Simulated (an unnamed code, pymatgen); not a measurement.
**Powder pattern of LaSc₂Si₂**

Space group I4/mmm (no. 139), a = 4.3730 Å, c = 11.9009 Å.

| site | atom | x | y | z |
| --- | --- | --- | --- | --- |
| 2a | La | 0 | 0 | 0 |
| 4d | Sc | 0 | 1/2 | 1/4 |
| 4e | Si | 0 | 0 | 0.3959 |

The structure is made up (other elements in a known structure type) and was relaxed with DFT (r2SCAN) in that symmetry; it need not be stable.

Give the powder pattern for neutrons of λ = 1.622 Å, 2θ from 5° to 100° (lines of intensity 2 or more; isotropic B of 1.04 Å² (La), 1.68 Å² (Sc) and 1.99 Å² (Si)).

```
2θ (°)   d (Å)      I     hkl
15.667  5.9504   20.1     002
30.410  3.0922    3.3     110
31.636  2.9752   16.1     004
32.046  2.9382   12.5     103
34.384  2.7438  100.0     112
43.543  2.1865   42.3     200
44.453  2.1440   25.4     114
45.652  2.0906   12.4     105
46.552  2.0523    8.3     202
48.269  1.9835    4.7     006
54.813  1.7619   21.1     204
55.077  1.7541    8.4     213
58.125  1.6695   20.6     116
61.569  1.5846    2.3     107
63.275  1.5461   19.5     220
64.921  1.5110   12.1     215
65.635  1.4964    3.9     222
66.073  1.4876    7.3     008
67.015  1.4691    9.2     206
72.476  1.3719   12.2     224
72.703  1.3682    2.5     303
74.039  1.3470   41.8     312
74.455  1.3405    2.2     118
78.407  1.2831    3.0     217
80.589  1.2540   13.8     314
81.447  1.2431    3.9     305
82.506  1.2299   18.8     208
83.377  1.2194    5.7     226
88.729  1.1599    3.5     323
91.274  1.1344   17.7     316
93.805  1.1107   18.1  1 1 10
95.773  1.0933    8.8     400
97.263  1.0806    5.8     325
98.321  1.0720   14.0     228
```

The strongest lines are 112 at 34.38°, 200 at 43.54° and 312 at 74.04°. Calculated with pymatgen: kinematic powder neutron diffraction, constant wavelength, bound coherent scattering lengths of natural elements, Lorentz factor 1/(sin² θ cos θ), nuclear scattering alone.

Intensity goes as |F|² × multiplicity × Lorentz factor, with F = Σ b exp(−B s²) × Σ exp 2πi(hx + ky + lz) over the elements, s = sin θ/λ (b in fm):

| hkl | s (Å⁻¹) | La: b·T × phase sum | Sc: b·T × phase sum | Si: b·T × phase sum | abs F | m | L | I |
| --- | --- | --- | --- | --- | --- | --- | --- | --- |
| 112 | 0.182 | 7.96 × (2.00) | 11.62 × (4.00) | 3.88 × (1.04) | 66.4 | 8 | 12.0 | 100.0 |
| 114 | 0.233 | 7.79 × (2.00) | 11.22 × (-4.00) | 3.72 × (-3.46) | 42.2 | 8 | 7.5 | 25.4 |
| 213 | 0.285 | 7.57 × (2.00) | 10.72 × (0.00) | 3.53 × (1.53) | 20.5 | 16 | 5.3 | 8.4 |

For 112, |F| is 85 % of what all atoms in phase would give; for 213 it is 28 %.

Measured cost of the runs behind these results (LaSc2Si2), all on 4 threads of Arm Neoverse V1, shared host:

| program | run | level | atoms | k-mesh | cutoff | wall time |
| --- | --- | --- | --- | --- | --- | --- |
| pymatgen | neutron powder pattern | – | – | – | – | 1.6 s |
| unnamed code | cell relaxation | r2SCAN | 5 | 9×9×9 | 500 eV | 55 s |

[Logs are printed without paths, hosts, clocks, repeated set-up lines and the standing remarks that a program may print on its own settings, such as how far it seeks lower states.]

[A formula made up here can match a known compound.]
